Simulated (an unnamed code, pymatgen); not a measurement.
# Simulating diffraction from Zn3Mo

Wanted: positions, intensities and indices of the lines of Zn3Mo. A made-up structure: cell and coordinates come from a r2SCAN relaxation of a made-up starting structure.

Library: pymatgen 2026.9.24; kinematic powder X-ray diffraction, neutral independent atoms without anomalous dispersion, Lorentz-polarisation factor of an unpolarised beam without monochromator. For the neutron runs: kinematic powder neutron diffraction, constant wavelength, bound coherent scattering lengths of natural elements, Lorentz factor 1/(sin² θ cos θ), nuclear scattering alone.

## Run 1: Cu Kα (mean) X-rays, λ = 1.54184 Å

run.py:

```python
from pymatgen.analysis.diffraction.xrd import XRDCalculator
from pymatgen.core import Lattice, Structure

s = Structure.from_spacegroup(
    "Pm-3m", Lattice.cubic(3.82541),
    ["Mo", "Zn"],
    [[0, 0, 0],
     [0.5, 0.5, 0]], tol=1e-3)
print(s.composition.formula, "|", len(s), "sites | density %.3f g/cm^3" % s.density)
calc = XRDCalculator(wavelength="CuKa", debye_waller_factors={"Mo": 1.09, "Zn": 1.55})
pat = calc.get_pattern(s, two_theta_range=(0, 90))
rows = sorted(zip(pat.y, pat.x, pat.d_hkls, pat.hkls), key=lambda r: -r[0])[:25]
print("the strongest lines\n     I   2theta       d  hkl")
for i, tt, d, hkls in rows:
    print("%6.1f %8.3f %7.4f  " % (i, tt, d) + " ".join("(" + " ".join(map(str, h["hkl"])) + ")x%d" % h["multiplicity"] for h in hkls))
```

```console
$ python run.py
```

```text
Zn3 Mo1 | 4 sites | density 8.667 g/cm^3
the strongest lines
     I   2theta       d  hkl
 100.0   40.859  2.2086  (1 1 1)x8
  45.4   47.538  1.9127  (2 0 0)x6
  23.4   83.885  1.1534  (3 1 1)x24
  22.7   69.501  1.3525  (2 2 0)x12
   6.6   88.551  1.1043  (2 2 2)x8
   2.9   23.252  3.8254  (1 0 0)x6
   2.3   33.118  2.7050  (1 1 0)x12
   1.1   53.568  1.7108  (2 1 0)x24
   0.8   59.160  1.5617  (2 1 1)x24
   0.6   74.397  1.2751  (3 0 0)x6 (2 2 1)x24
   0.4   79.179  1.2097  (3 1 0)x24
```

It took 1.4 s on 4 threads of Arm Neoverse V1, with other jobs on the host, peak memory 0.18 GiB.

11 lines are printed; the strongest is 111 at 40.86° (d = 2.209 Å).

## Run 2: neutrons of λ = 1.909 Å

Contents of sample.cif:

```cif
data_sample
_cell_length_a 3.82541
_cell_length_b 3.82541
_cell_length_c 3.82541
_cell_angle_alpha 90.0000
_cell_angle_beta 90.0000
_cell_angle_gamma 90.0000
_space_group_name_H-M_alt 'Pm-3m'
_space_group_IT_number 221
loop_
_space_group_symop_operation_xyz
  'x,y,z'
  '-x,-y,-z'
  '-y,x,z'
  'y,-x,-z'
  '-x,-y,z'
  'x,y,-z'
  'y,-x,z'
  '-y,x,-z'
  'x,-y,-z'
  '-x,y,z'
  '-y,-x,-z'
  'y,x,z'
  '-x,y,-z'
  'x,-y,z'
  'y,x,-z'
  '-y,-x,z'
  'z,x,y'
  '-z,-x,-y'
  'z,-y,x'
  '-z,y,-x'
  'z,-x,-y'
  '-z,x,y'
  'z,y,-x'
  '-z,-y,x'
  '-z,x,-y'
  'z,-x,y'
  '-z,-y,-x'
  'z,y,x'
  '-z,-x,y'
  'z,x,-y'
  '-z,y,x'
  'z,-y,-x'
  'y,z,x'
  '-y,-z,-x'
  'x,z,-y'
  '-x,-z,y'
  '-y,z,-x'
  'y,-z,x'
  '-x,z,y'
  'x,-z,-y'
  '-y,-z,x'
  'y,z,-x'
  '-x,-z,-y'
  'x,z,y'
  'y,-z,-x'
  '-y,z,x'
  'x,-z,y'
  '-x,z,-y'
loop_
_atom_site_label
_atom_site_type_symbol
_atom_site_fract_x
_atom_site_fract_y
_atom_site_fract_z
_atom_site_occupancy
  Mo1 Mo 0.000000 0.000000 0.000000 1
  Zn1 Zn 0.500000 0.500000 0.000000 1
```

run.py:

```python
from pymatgen.analysis.diffraction.neutron import NDCalculator
from pymatgen.io.cif import CifParser

s = CifParser("sample.cif", occupancy_tolerance=1.01).parse_structures(primitive=False)[0]
print(s.composition.formula, "|", len(s), "sites | density %.3f g/cm^3" % s.density)
calc = NDCalculator(wavelength=1.909, debye_waller_factors={"Mo": 0.25, "Zn": 0.33})
pat = calc.get_pattern(s, two_theta_range=(5, 120))
print("2theta      d       I   hkl x multiplicity")
for tt, d, i, hkls in zip(pat.x, pat.d_hkls, pat.y, pat.hkls):
    if i >= 1:
        print("%7.3f %7.4f %7.2f  " % (tt, d, i) + " ".join("(" + " ".join(map(str, h["hkl"])) + ")x%d" % h["multiplicity"] for h in hkls))
```

```console
$ python run.py
```

```text
Zn3 Mo1 | 4 sites | density 8.667 g/cm^3
2theta      d       I   hkl x multiplicity
 51.211  2.2086   82.75  (1 1 1)x8
 59.872  1.9127   47.93  (2 0 0)x6
 89.778  1.3525   56.22  (2 2 0)x12
111.696  1.1534  100.00  (3 1 1)x24
119.617  1.1043   33.75  (2 2 2)x8
```

Time and hardware: 1.4 s on 4 threads of Arm Neoverse V1, with other jobs on the host, peak memory 0.18 GiB.

5 lines are printed; the strongest is 311 at 111.70° (d = 1.153 Å).

## Run 3: X-rays of λ = 0.7749 Å

run.py:

```python
from pymatgen.analysis.diffraction.xrd import XRDCalculator
from pymatgen.core import Lattice, Structure

s = Structure.from_spacegroup(
    "Pm-3m", Lattice.cubic(3.82541),
    ["Mo", "Zn"],
    [[0, 0, 0],
     [0.5, 0.5, 0]], tol=1e-3)
print(s.composition.formula, "|", len(s), "sites | density %.3f g/cm^3" % s.density)
calc = XRDCalculator(wavelength=0.7749, debye_waller_factors={"Mo": 0.31, "Zn": 0.24})
pat = calc.get_pattern(s, two_theta_range=(0, 65))
print("two_theta,d_spacing,intensity,reflections")
for tt, d, i, hkls in zip(pat.x, pat.d_hkls, pat.y, pat.hkls):
    if i < 1:
        continue
    print(f"{tt:.3f},{d:.4f},{i:.2f}," + " ".join("(" + " ".join(map(str, h["hkl"])) + ")x%d" % h["multiplicity"] for h in hkls))
```

```console
$ python run.py
```

```text
Zn3 Mo1 | 4 sites | density 8.667 g/cm^3
two_theta,d_spacing,intensity,reflections
11.626,3.8254,2.33,(1 0 0)x6
16.470,2.7050,1.84,(1 1 0)x12
20.207,2.2086,100.00,(1 1 1)x8
23.374,1.9127,49.06,(2 0 0)x6
33.294,1.3525,31.45,(2 2 0)x12
39.257,1.1534,34.90,(3 1 1)x24
41.079,1.1043,9.81,(2 2 2)x8
47.799,0.9564,4.03,(4 0 0)x6
52.397,0.8776,10.96,(3 3 1)x24
53.867,0.8554,9.72,(4 2 0)x24
59.496,0.7809,6.30,(4 2 2)x24
63.509,0.7362,6.32,(5 1 1)x24 (3 3 3)x8
```

Time and hardware: 1.4 s on 4 threads of Arm Neoverse V1, on a shared host, peak memory 0.18 GiB.

12 lines are printed; the strongest is 111 at 20.21° (d = 2.209 Å).

**Reading.** The cell of run 1 is cubic, Pm-3m. In the true structure no condition holds for general hkl: the lattice is primitive. The space group sets no further condition on zones or rows. Absences alone leave P23, Pm-3, P432, P-43m and Pm-3m; intensities must choose among them.

[Logs are printed without paths, hosts, clocks, repeated set-up lines and the standing remarks that a program may print on its own settings, such as how far it seeks lower states.]

[A formula made up here can match a known compound.]
